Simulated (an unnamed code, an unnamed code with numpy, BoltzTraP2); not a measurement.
# Strain and the band edges of BaCaSe2 (invented, alpha-NaFeO2 type), part 2 of 2

Aim: how do the band edges of BaCaSe2 (invented, alpha-NaFeO2 type) move and split under small strains? The cell was relaxed beforehand at this level; its volume lies 4.6 % under that of the starting entry.

unnamed code; DFT PBEsol, scalar-relativistic, plane waves, PAW.

So far. Step 5 (Strained cell: uniform, -0.5 %): The pressure is 0.71 GPa.

### 8. Strained cell: along z, +0.5 %

A stretch along z gives the potentials and stresses for that axis.

The cell differs from the one that the last finished run ended in (a 7.622 → 7.659 Å, b 7.622 → 7.659 Å, c 7.625 → 7.659 Å).

Input file input.yaml:

```yaml
crystal:
  lattice:
    - [2.1927994535, 1.2660131902, 7.2282641526]
    - [-2.1927994535, 1.2660131902, 7.2282641526]
    - [0.0, -2.5320268741, 7.2282640653]
  atoms:
    - { symbol: Ca, position: [1.0, 0.0, 0.0] }
    - { symbol: Ba, position: [0.5, 0.5, 0.5] }
    - { symbol: Se, position: [0.2587290376, 0.2587290376, 0.2587290376] }
    - { symbol: Se, position: [0.7412709624, 0.7412709624, 0.7412709624] }
kpoints:
  mp_grid: { grid: [6, 6, 6] }
hamiltonian:
  xc: pbesol
scf:
  occupations: { method: gaussian, width: 0.01 }
  n_extra_bands: 7
output:
  forces: true
  stress: true
  eigenvalues: true
  eigenstates:
    kpoints: [[0.0, 0.5, 0.5], [0.5, 0.0, 0.5], [0.5, 0.5, 0.0], [0.0, 0.0, 0.0]]
  write_potential: true
  volumetric_format: npy
relax:
  adjacent_minimum: "off"
  f_tol: 0.002
  max_steps: 30
```

Started as:

```console
$ dft run input.yaml --threads 2 --pin off --max-ram 5120MiB --backend cpu --events-out ev --progress --plain --runs-dir out
```

Numbers of over 12 decimals in the logs are rounded to 6 here.

Log:

```text
[...]
Crystal: 4 atoms, lattice volume = 120.399 Å³
Basis set: ecut = 420 eV, 2401 PW (Γ), FFT grids on a1−a2, a2, −a2+a3, exchange–correlation on 60×108×60 points (8 copies of the dense FFT grid, shifted against one another)
Bands: 33, of which v1, the nominal top of the filled ones, is band 26 counted from 1 (25 counted from 0)
Symmetry: 12 space group operations
[...]
--- Relaxed structure (3 steps of the walk, 3 accepted, 0 SCFs on fresh bases) ---
  F+E_penalty+E_count = -18512.85961662 eV   max|allowed force component| = 5.231e-5 eV/Å
  atoms:
    - { symbol: Ca, position: [1.0, 5.551115123125783e-17, 0.0] }
    - { symbol: Ba, position: [0.5, 0.5, 0.500000] }
    - { symbol: Se, position: [0.258678, 0.258678, 0.258678] }
    - { symbol: Se, position: [0.741322, 0.741322, 0.741322] }
[key lines of the parts left out:]
SCF converged after 4 iterations
Free energy (F): -18512.859617 eV
Fermi energy:    7.797394 eV
P = ⅓ Tr σ = -0.2257 GPa (-2.257 kbar)
```

Elapsed: 11 s, on 2 threads of Intel Xeon Platinum 8259CL at 2.50GHz (Skylake/Cascade Lake), shared host; peak memory 0.53 GiB; 22 s of CPU time.

From the run's Fermi level; bands 1 to 26 are filled. Levels at the listed points:

```csv
k1,k2,k3,band 24 (eV),band 25 (eV),band 26 (eV),band 27 (eV),band 28 (eV),band 29 (eV)
0,0.5,0.5,-2.04,-1.53,-1.415,0.8612,3.872,3.99
0.5,0,0.5,-2.04,-1.53,-1.415,0.8612,3.872,3.99
0.5,0.5,0,-2.04,-1.53,-1.415,0.8612,3.872,3.99
0,0,0,-0.93,-0.93,-0.8612,2.057,2.54,2.695
```

### 9. Strained cell: along z, -0.5 %

The same strain reversed: the difference of the two runs gives the linear term.

The cell differs from the one that the last finished run ended in (a 7.659 → 7.591 Å, b 7.659 → 7.591 Å, c 7.659 → 7.591 Å, α 33.3 → 33.6°, β 33.3 → 33.6°, γ 33.3 → 33.6°).

input.yaml, as its differences from that of step 8:

```diff
@@ -2,5 +2,5 @@
   lattice:
-    - [2.1927994535, 1.2660131902, 7.2282641526]
-    - [-2.1927994535, 1.2660131902, 7.2282641526]
-    - [0.0, -2.5320268741, 7.2282640653]
+    - [2.1927994535, 1.2660131902, 7.1563411262]
+    - [-2.1927994535, 1.2660131902, 7.1563411262]
+    - [0.0, -2.5320268741, 7.1563410397]
   atoms:
```

Log:

```text
[...]
Crystal: 4 atoms, lattice volume = 119.201 Å³
Basis set: ecut = 420 eV, 2381 PW (Γ), FFT grids on a1−a2, a2, −a2+a3, exchange–correlation on 60×108×60 points (8 copies of the dense FFT grid, shifted against one another)
Bands: 33, of which v1, the nominal top of the filled ones, is band 26 counted from 1 (25 counted from 0)
Symmetry: 12 space group operations
[...]
--- Relaxed structure (3 steps of the walk, 3 accepted, 0 SCFs on fresh bases) ---
  F+E_penalty+E_count = -18512.85962492 eV   max|allowed force component| = 6.160e-5 eV/Å
  atoms:
    - { symbol: Ca, position: [1.0, -5.551115123125783e-17, 5.551115123125783e-17] }
    - { symbol: Ba, position: [0.500000, 0.500000, 0.500000] }
    - { symbol: Se, position: [0.258784, 0.258784, 0.258784] }
    - { symbol: Se, position: [0.741216, 0.741216, 0.741216] }
[key lines of the parts left out:]
SCF converged after 4 iterations
Free energy (F): -18512.859625 eV
Fermi energy:    7.912826 eV
P = ⅓ Tr σ = 0.2388 GPa (2.388 kbar)
```

Wall time 12 s (2 threads); peak memory 0.52 GiB; 23 s of CPU time.

From the run's Fermi level; bands 1 to 26 are filled. Levels at the listed points:

```csv
k1,k2,k3,band 24 (eV),band 25 (eV),band 26 (eV),band 27 (eV),band 28 (eV),band 29 (eV)
0,0.5,0.5,-2.075,-1.558,-1.402,0.8393,3.891,4.008
0.5,0,0.5,-2.075,-1.558,-1.402,0.8393,3.891,4.008
0.5,0.5,0,-2.075,-1.558,-1.402,0.8393,3.891,4.008
0,0,0,-0.9492,-0.9492,-0.8393,2.113,2.569,2.665
```

### 10. Deformation potentials

Levels of different cells share no zero. Differences between bands need none; single edges are taken against a deep semicore band.

This step: DFT PBEsol, scalar-relativistic, plane waves, PAW (unnamed code with numpy post-processing).

Numbers from this step:

| Property | Result |
| --- | --- |
| modulus for uniform scaling (Voigt) | 45.3 GPa |
| conduction volume potential | 1.783 eV, from the deepest semicore band |
| valence volume potential | -0.718 eV, from the deepest semicore band |
| longitudinal constants | 76.4, 76.4, 74.7 GPa, along x, y and z of the run's Cartesian frame, ions relaxed |
| effective acoustic potentials | 1.69, 2.28 eV, electrons and holes, as the scattering model takes them: the volume part, with a shear part where a uniaxial potential or b and d were obtained; below cubic symmetry the r.m.s. over the strain directions that were run, each counted once |
| bulk modulus | 45.2 GPa |
| volume deformation potential of the gap | 2.501 eV, dE_gap/dlnV |
| pressure coefficient of the gap | -53.5 meV/GPa |

Central differences at +-0.005; hydro per unit volume strain; mean over a degenerate set; potential at the nuclei: smooth potential under a Gaussian of 0.2 Å, mean over atoms; neither reference gives absolute potentials. Deformation, by row:

```csv
strain,band,point,kx (Å⁻¹),ky (Å⁻¹),kz (Å⁻¹),"dE/d(strain), from the electrostatic potential at the nuclei (eV)",the same from the deepest semicore band (eV),lowest branch less the mean (eV),highest branch less the mean (eV)
hydro,conduction,F,0.716,0.414,-0.291,-,1.783,-,-
hydro,valence,Γ,0,0,0,-,-0.718,-,-
xx,conduction,F,0.716,0.414,-0.291,-,2.112,-,-
xx,conduction,F,0,-0.827,-0.291,-,1.981,-,-
xx,valence,Γ,0,0,0,-,0.517,-,-
zz,conduction,F,0.716,0.414,-0.291,-,1.206,-,-
zz,valence,Γ,0,0,0,-,-3.179,-,-
```

One per cent more volume, by uniform scaling, moves the gap of 1.70 eV by +25 meV.

### 11. Summary of results

| Property | Result |
| --- | --- |
| modulus for uniform scaling (Voigt) | 45.3 GPa |
| conduction volume potential | 1.783 eV, from the deepest semicore band |
| valence volume potential | -0.718 eV, from the deepest semicore band |
| longitudinal constants | 76.4, 76.4, 74.7 GPa, along x, y and z of the run's Cartesian frame, ions relaxed |
| effective acoustic potentials | 1.69, 2.28 eV, electrons and holes, as the scattering model takes them: the volume part, with a shear part where a uniaxial potential or b and d were obtained; below cubic symmetry the r.m.s. over the strain directions that were run, each counted once |
| bulk modulus | 45.2 GPa |
| volume deformation potential of the gap | 2.501 eV, dE_gap/dlnV |
| pressure coefficient of the gap | -53.5 meV/GPa |

**Reading.** The gap changes by 2.50 eV per unit of uniform volume strain, and by -54 meV per GPa of hydrostatic pressure. Uniform shrinking of the cell narrows the gap. Differences between bands need no reference. Shifts of a single edge depend on the reference, and the one used here is not absolute. Spin–orbit coupling is left out, which can shift and split bands of the heavier elements. The structure was built on a prototype and is not known to exist; its stability against other structures was not tested.

[Launcher and loader lines and one remark on files are left out of these logs.]

[Logs are printed without paths, hosts, clocks, repeated set-up lines and the standing remarks that a program may print on its own settings, such as how far it seeks lower states.]

[Hosts, paths, dates, database ids (printed as entryN), source tags and the programs' standing remarks are cut or masked in the printed files.]
